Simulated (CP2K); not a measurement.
**Near-edge X-ray absorption of protonated methanol by TDDFT**

Wanted: line positions and strengths at the C K and O K edges of protonated methanol.

Main program and level: CP2K 2026.2; linear-response TDDFT with core-valence separation, all-electron GAPW.

This is a report of a sequence of runs, with most program output left out.

## Step 1: Starting point

Bond lengths: C1–O2 1.404 Å, C1–H3 1.093 Å, C1–H4 1.093 Å, C1–H5 1.093 Å, O2–H6 0.991 Å, O2–H7 0.991 Å. Angles: C1–O2–H6 111.7°, C1–O2–H7 111.7°, H6–O2–H7 111.3°, O2–C1–H3 109.3°, O2–C1–H4 109.3°, O2–C1–H5 109.5°, H3–C1–H4 109.5°, H3–C1–H5 109.6°, H4–C1–H5 109.6°.

## Step 2: Relaxing the start structure

The start structure is a rough guess, built from the bonding pattern.

File run.inp:

```
&GLOBAL
  PROJECT mol
  RUN_TYPE GEO_OPT
  PRINT_LEVEL LOW
  PREFERRED_DIAG_LIBRARY SCALAPACK
&END GLOBAL
&MOTION
  &GEO_OPT
    OPTIMIZER BFGS
    MAX_ITER 60
    MAX_FORCE 6.0E-4
    MAX_DR 6.0E-3
    RMS_DR 3.0E-3
  &END GEO_OPT
&END MOTION
&FORCE_EVAL
  &DFT
    BASIS_SET_FILE_NAME BASIS_MOLOPT_UZH
    POTENTIAL_FILE_NAME POTENTIAL_UZH
    CHARGE 1
    &MGRID
      CUTOFF 320
      REL_CUTOFF 40
    &END MGRID
    &POISSON
      PERIODIC NONE
      PSOLVER WAVELET
    &END POISSON
    &SCF
      EPS_SCF 1.0E-6
      MAX_SCF 60
    &END SCF
    &XC
      &XC_FUNCTIONAL PBE
      &END XC_FUNCTIONAL
    &END XC
  &END DFT
  &SUBSYS
    &CELL
      ABC 10 10 10
      PERIODIC NONE
    &END CELL
    &TOPOLOGY
      &CENTER_COORDINATES
      &END CENTER_COORDINATES
    &END TOPOLOGY
    &COORD
      C    -0.554200    0.097200   -0.044200
      O     0.823900   -0.098800   -0.230700
      H    -1.106500   -0.635500   -0.637300
      H    -0.822700    1.105200   -0.369000
      H    -0.800200   -0.025700    1.013300
      H     1.099600   -1.020000    0.010800
      H     1.360100    0.577600    0.257000
    &END COORD
    &KIND C
      BASIS_SET TZV2P-MOLOPT-PBE-GTH-q4
      POTENTIAL GTH-PBE-q4
    &END KIND
    &KIND O
      BASIS_SET TZV2P-MOLOPT-PBE-GTH-q6
      POTENTIAL GTH-PBE-q6
    &END KIND
    &KIND H
      BASIS_SET TZV2P-MOLOPT-PBE-GTH-q1
      POTENTIAL GTH-PBE-q1
    &END KIND
  &END SUBSYS
&END FORCE_EVAL
```

Command:

```console
$ OMP_NUM_THREADS=2 cp2k.psmp -i run.inp -o run.out
```

Wall time 3.6 min (2 threads of Arm Neoverse V2, shared host); peak memory 0.6 GiB; 6 min of CPU time.

The optimisation converged. Bond lengths (Å): C1–O2 1.530, C–H 1.092, O–H 0.985.

## Step 3: C K edge, PBEh(45%), aug-cc-pVTZ

One atom of each bonding pattern is excited: C1 (bonded to O and 3 H).

File run.inp:

```
&GLOBAL
  PROJECT mol
  RUN_TYPE ENERGY
  PRINT_LEVEL LOW
  PREFERRED_DIAG_LIBRARY SCALAPACK
&END GLOBAL
&FORCE_EVAL
  &DFT
    BASIS_SET_FILE_NAME EMSL_BASIS_SETS
    POTENTIAL_FILE_NAME POTENTIAL
    AUTO_BASIS RI_XAS MEDIUM
    CHARGE 1
    &MGRID
      CUTOFF 300
      REL_CUTOFF 50
      NGRIDS 5
    &END MGRID
    &QS
      METHOD GAPW
    &END QS
    &POISSON
      PERIODIC NONE
      PSOLVER WAVELET
    &END POISSON
    &SCF
      SCF_GUESS ATOMIC
      EPS_SCF 1.0E-07
      MAX_SCF 60
    &END SCF
    &XC
      &XC_FUNCTIONAL
        &HYB_GGA_XC_PBEH
          _BETA 0.45
        &END HYB_GGA_XC_PBEH
      &END XC_FUNCTIONAL
      &HF
        FRACTION 0.45
        &MEMORY
          MAX_MEMORY 3600
        &END MEMORY
      &END HF
    &END XC
    &XAS_TDP
      &DONOR_STATES
        DEFINE_EXCITED BY_INDEX
        ATOM_LIST 1
        STATE_TYPES 1s
        N_SEARCH 2
        LOCALIZE
      &END DONOR_STATES
      TAMM_DANCOFF T
      N_EXCITED 30
      GRID C 150 200
      &KERNEL
        RI_REGION 3
        &XC_FUNCTIONAL
          &HYB_GGA_XC_PBEH
            _BETA 0.45
          &END HYB_GGA_XC_PBEH
        &END XC_FUNCTIONAL
        &EXACT_EXCHANGE
          FRACTION 0.45
        &END EXACT_EXCHANGE
      &END KERNEL
    &END XAS_TDP
    &LOCALIZE
    &END LOCALIZE
  &END DFT
  &SUBSYS
    &CELL
      ABC 11 11 11
      PERIODIC NONE
    &END CELL
    &TOPOLOGY
      &CENTER_COORDINATES
      &END CENTER_COORDINATES
    &END TOPOLOGY
    &COORD
      C    -0.600517    0.172694   -0.183269
      O     0.870217   -0.206563   -0.000112
      H    -0.979641   -0.554965   -0.904398
      H    -0.568895    1.181478   -0.601361
      H    -1.093091    0.119493    0.791435
      H     1.001485   -1.127841    0.321595
      H     1.370443    0.415705    0.576112
    &END COORD
    &KIND C
      BASIS_SET aug-cc-pVTZ
      POTENTIAL ALL
    &END KIND
    &KIND O
      BASIS_SET aug-cc-pVTZ
      POTENTIAL ALL
    &END KIND
    &KIND H
      BASIS_SET aug-cc-pVTZ
      POTENTIAL ALL
    &END KIND
  &END SUBSYS
&END FORCE_EVAL
```

Wall time 42 s (2 threads); peak memory 2.2 GiB.

207 basis functions. The leading line of an atom is its first one with 35 % of the strongest within 2.5 eV of its lowest line over the strength cut. The first lines with a strength over 0.0015, states within 0.01 eV together:

```tsv
atom	energy (eV)	states	strength, one atom
C1 (bonded to O and 3 H)	282.78	1	0.0721
	286.44	1	0.0040
	287.54	1	0.0294
	287.64	1	0.0376
	287.87	1	0.0099
	288.10	1	0.0096
	289.95	1	0.0085
```

On this uncorrected scale the thresholds (GW2X ionisation energy less its shift, from the run below) lie at C1 294.1 eV; lines above them are discretised continuum.

Broadened with Gaussians of full width 0.5 eV, alike atoms added (oscillator strength per eV; rows of zeros left out):

```tsv
E (eV)	sum
282.25	0.006
282.50	0.056
282.75	0.133
283.00	0.080
283.25	0.012
286.00	0.001
286.25	0.005
286.50	0.007
286.75	0.003
287.00	0.003
287.25	0.035
287.50	0.115
287.75	0.116
288.00	0.054
288.25	0.019
288.50	0.003
289.50	0.002
289.75	0.012
290.00	0.020
290.25	0.013
290.50	0.013
290.75	0.010
291.00	0.006
291.25	0.004
291.50	0.011
291.75	0.022
292.00	0.016
292.25	0.005
292.50	0.001
292.75	0.001
293.25	0.001
293.50	0.006
293.75	0.013
294.00	0.008
294.25	0.005
294.50	0.016
294.75	0.020
295.00	0.010
295.25	0.013
295.50	0.022
295.75	0.038
296.00	0.035
296.25	0.014
```

## Step 4: GW2X correction, C K edge

Changed: GW2X switched on. The orbitals of the earlier run with this functional and basis are copied in, so most of the SCF is skipped.

Changes to run.inp since step 3:

```diff
@@ -25,3 +25,3 @@
     &SCF
-      SCF_GUESS ATOMIC
+      SCF_GUESS RESTART
       EPS_SCF 1.0E-07
@@ -64,2 +64,4 @@
       &END KERNEL
+      &GW2X
+      &END GW2X
     &END XAS_TDP
```

Run time: 18 s. Hardware: 2 threads; peak memory 2.4 GiB; 32 s of CPU time.

The closing ENERGY line (-115.391 Ha) differs from the SCF total energy (-115.945 Ha); it is printed after the GW2X step and isn't used here.

Against PBEh(45%) in aug-cc-pVTZ, the leading line moves by +6.20 eV, to 288.98 eV.

```tsv
atom	GW2X shift (eV)	core ionisation energy (eV)	leading line (eV)	term value (eV)
C1	6.19	300.28	288.98	11.30
```

## Step 5: O K edge, PBEh(45%), aug-cc-pVTZ

One atom of each bonding pattern is excited: O2 (bonded to C and 2 H).

Changes to run.inp since step 4:

```diff
@@ -45,3 +45,3 @@
         DEFINE_EXCITED BY_INDEX
-        ATOM_LIST 1
+        ATOM_LIST 2
         STATE_TYPES 1s
@@ -52,3 +52,3 @@
       N_EXCITED 30
-      GRID C 150 200
+      GRID O 150 200
       &KERNEL
@@ -64,4 +64,2 @@
       &END KERNEL
-      &GW2X
-      &END GW2X
     &END XAS_TDP
```

The job ended after 16 s (2 threads; peak memory 2.2 GiB).

207 basis functions. The leading line of an atom is its first one with 35 % of the strongest within 2.5 eV of its lowest line over the strength cut. The first lines with a strength over 0.0015, states within 0.01 eV together:

```tsv
atom	energy (eV)	states	strength, one atom
O2 (bonded to C and 2 H)	532.70	1	0.0075
	533.83	1	0.0497
	534.12	1	0.0440
	537.26	1	0.0033
	537.65	1	0.0069
	538.26	1	0.0037
	539.19	1	0.0021
```

On this uncorrected scale the thresholds (GW2X ionisation energy less its shift, from the run below) lie at O2 543.1 eV; lines above them are discretised continuum.

Broadened with Gaussians of full width 0.5 eV, alike atoms added (oscillator strength per eV; rows of zeros left out):

```tsv
E (eV)	sum
532.25	0.002
532.50	0.009
532.75	0.014
533.00	0.005
533.25	0.003
533.50	0.029
533.75	0.105
534.00	0.138
534.25	0.082
534.50	0.018
534.75	0.001
537.00	0.003
537.25	0.008
537.50	0.014
537.75	0.013
538.00	0.007
538.25	0.008
538.50	0.004
538.75	0.001
539.00	0.003
539.25	0.008
539.50	0.011
539.75	0.007
540.00	0.002
540.50	0.002
540.75	0.006
541.00	0.005
541.25	0.004
541.50	0.003
541.75	0.003
542.00	0.004
542.25	0.002
542.50	0.001
543.00	0.002
543.25	0.008
543.50	0.018
543.75	0.017
544.00	0.012
544.25	0.014
544.50	0.015
544.75	0.007
545.00	0.005
545.25	0.005
545.50	0.006
545.75	0.004
```

## Step 6: GW2X correction, O K edge

Changed: GW2X switched on. The orbitals of the earlier run with this functional and basis are copied in, so most of the SCF is skipped.

Changes to run.inp since step 5:

```diff
@@ -64,2 +64,4 @@
       &END KERNEL
+      &GW2X
+      &END GW2X
     &END XAS_TDP
```

The job ended after 18 s (2 threads; peak memory 2.4 GiB).

The closing ENERGY line (-115.391 Ha) differs from the SCF total energy (-115.945 Ha); it is printed after the GW2X step and isn't used here.

Against PBEh(45%) in aug-cc-pVTZ, the leading line moves by +4.37 eV, to 538.20 eV.

```tsv
atom	GW2X shift (eV)	core ionisation energy (eV)	leading line (eV)	term value (eV)
O2	4.37	547.50	538.20	9.30
```

## Step 7: Another functional, C K edge

Changed: functional from PBEh(45%) to BHandHLYP.

Changes to run.inp since step 3:

```diff
@@ -31,8 +31,7 @@
       &XC_FUNCTIONAL
-        &HYB_GGA_XC_PBEH
-          _BETA 0.45
-        &END HYB_GGA_XC_PBEH
+        &HYB_GGA_XC_BHANDHLYP
+        &END HYB_GGA_XC_BHANDHLYP
       &END XC_FUNCTIONAL
       &HF
-        FRACTION 0.45
+        FRACTION 0.5
         &MEMORY
@@ -56,8 +55,7 @@
         &XC_FUNCTIONAL
-          &HYB_GGA_XC_PBEH
-            _BETA 0.45
-          &END HYB_GGA_XC_PBEH
+          &HYB_GGA_XC_BHANDHLYP
+          &END HYB_GGA_XC_BHANDHLYP
         &END XC_FUNCTIONAL
         &EXACT_EXCHANGE
-          FRACTION 0.45
+          FRACTION 0.5
         &END EXACT_EXCHANGE
```

Wall time 42 s (2 threads); peak memory 2.2 GiB.

Against PBEh(45%) in aug-cc-pVTZ, the leading line moves by +1.89 eV, to 284.67 eV; the strength of C1's goes from 0.0721 to 0.0767. The next line of C1 over the strength cut lies 3.74 eV higher, against 3.66.

## Step 8: Another functional, O K edge

Changed: functional from PBEh(45%) to PBEh(60%).

Changes to run.inp since step 5:

```diff
@@ -25,3 +25,3 @@
     &SCF
-      SCF_GUESS RESTART
+      SCF_GUESS ATOMIC
       EPS_SCF 1.0E-07
@@ -32,3 +32,3 @@
         &HYB_GGA_XC_PBEH
-          _BETA 0.45
+          _BETA 0.60
         &END HYB_GGA_XC_PBEH
@@ -36,3 +36,3 @@
       &HF
-        FRACTION 0.45
+        FRACTION 0.6
         &MEMORY
@@ -57,3 +57,3 @@
           &HYB_GGA_XC_PBEH
-            _BETA 0.45
+            _BETA 0.60
           &END HYB_GGA_XC_PBEH
@@ -61,3 +61,3 @@
         &EXACT_EXCHANGE
-          FRACTION 0.45
+          FRACTION 0.6
         &END EXACT_EXCHANGE
```

Elapsed: 42 s, on 2 threads; peak memory 2.2 GiB; 76 s of CPU time.

Against PBEh(45%) in aug-cc-pVTZ, the leading line moves by +5.75 eV, to 539.58 eV; the strength of O2's goes from 0.0497 to 0.0575.

## Step 9: Another basis, C K edge

Changed: basis from aug-cc-pVTZ to aug-pc-1.

Changes to run.inp since step 3:

```diff
@@ -87,3 +87,3 @@
     &KIND C
-      BASIS_SET aug-cc-pVTZ
+      BASIS_SET aug-pc-1
       POTENTIAL ALL
@@ -91,3 +91,3 @@
     &KIND O
-      BASIS_SET aug-cc-pVTZ
+      BASIS_SET aug-pc-1
       POTENTIAL ALL
@@ -95,3 +95,3 @@
     &KIND H
-      BASIS_SET aug-cc-pVTZ
+      BASIS_SET aug-pc-1
       POTENTIAL ALL
```

It took 18 s on 2 threads; peak memory 1.1 GiB.

Against PBEh(45%) in aug-cc-pVTZ, the leading line moves by -0.01 eV, to 282.77 eV.

```tsv
atom	energy (eV)	states	strength, one atom
C1 (bonded to O and 3 H)	282.77	1	0.0739
	286.45	1	0.0043
	287.60	1	0.0280
	287.70	1	0.0375
```

## Step 10: Another basis, O K edge

Changed: basis from aug-cc-pVTZ to aug-cc-pVDZ.

Changes to run.inp since step 5:

```diff
@@ -25,3 +25,3 @@
     &SCF
-      SCF_GUESS RESTART
+      SCF_GUESS ATOMIC
       EPS_SCF 1.0E-07
@@ -87,3 +87,3 @@
     &KIND C
-      BASIS_SET aug-cc-pVTZ
+      BASIS_SET aug-cc-pVDZ
       POTENTIAL ALL
@@ -91,3 +91,3 @@
     &KIND O
-      BASIS_SET aug-cc-pVTZ
+      BASIS_SET aug-cc-pVDZ
       POTENTIAL ALL
@@ -95,3 +95,3 @@
     &KIND H
-      BASIS_SET aug-cc-pVTZ
+      BASIS_SET aug-cc-pVDZ
       POTENTIAL ALL
```

Elapsed: 18 s, on 2 threads; peak memory 1 GiB.

Against PBEh(45%) in aug-cc-pVTZ, the leading line moves by +0.31 eV, to 534.14 eV.

```tsv
atom	energy (eV)	states	strength, one atom
O2 (bonded to C and 2 H)	533.00	1	0.0074
	534.14	1	0.0485
	534.44	1	0.0430
	537.60	1	0.0033
```

## Step 11: Another basis, C K edge

Changed: basis from aug-cc-pVTZ to 6-31G*.

Changes to run.inp since step 3:

```diff
@@ -87,3 +87,3 @@
     &KIND C
-      BASIS_SET aug-cc-pVTZ
+      BASIS_SET 6-31G*
       POTENTIAL ALL
@@ -91,3 +91,3 @@
     &KIND O
-      BASIS_SET aug-cc-pVTZ
+      BASIS_SET 6-31G*
       POTENTIAL ALL
@@ -95,3 +95,3 @@
     &KIND H
-      BASIS_SET aug-cc-pVTZ
+      BASIS_SET 6-31G*
       POTENTIAL ALL
```

Wall time 11 s (2 threads); peak memory 0.96 GiB; 18 s of CPU time.

Against PBEh(45%) in aug-cc-pVTZ, the leading line moves by +0.09 eV, to 282.87 eV. The next line of C1 over the strength cut lies 4.49 eV higher, against 3.66.

```tsv
atom	energy (eV)	states	strength, one atom
C1 (bonded to O and 3 H)	282.87	1	0.0723
	287.36	1	0.0053
	288.13	1	0.0400
	288.34	1	0.0493
```

## Step 12: The C K edge level by level

```tsv
level	exact exchange (%)	C1 (eV)
PBEh(45%)	45	282.78
BHandHLYP	50	284.67
PBEh(45%) + GW2X	45	288.98
```

Leading lines.

## Step 13: The O K edge level by level

```tsv
level	exact exchange (%)	O2 (eV)
PBEh(45%)	45	533.83*
PBEh(60%)	60	539.58*
PBEh(45%) + GW2X	45	538.20*
```

Leading lines; a star marks one with a weaker line over the strength cut below it.

## Step 14: Results

* C 1s ionisation energy, PBEh(45%) + GW2X: C1 300.28 eV
* O 1s ionisation energy, PBEh(45%) + GW2X: O2 547.50 eV
* C K edge, leading lines, PBEh(45%) + GW2X: C1 288.98 eV
* O K edge, leading lines, PBEh(45%) + GW2X: O2 538.20 eV

**Reading.** At the C K edge the leading line of C1 moves from 282.8 eV (PBEh(45%)) to 284.7 eV (BHandHLYP); with GW2X it lies at 289.0 eV (PBEh(45%)). Lines are vertical, at one geometry, with no vibrational structure. GW2X ionisation energies and lines can be off by 1 to 2 eV either way, and a good line position may hide errors that cancel. These values hold no scalar relativity, about 0.1 eV for C 1s. Rydberg lines, and the discretised continuum above threshold, depend on the basis and the box. The ion (charge +1) is isolated, with no counter-ion or solvent.

[Logs are printed without paths, hosts, clocks, repeated set-up lines and the standing remarks that a program may print on its own settings, such as how far it seeks lower states.]

[Hosts, paths, dates, database ids (printed as entryN), source tags and the programs' standing remarks are cut or masked in the printed files.]
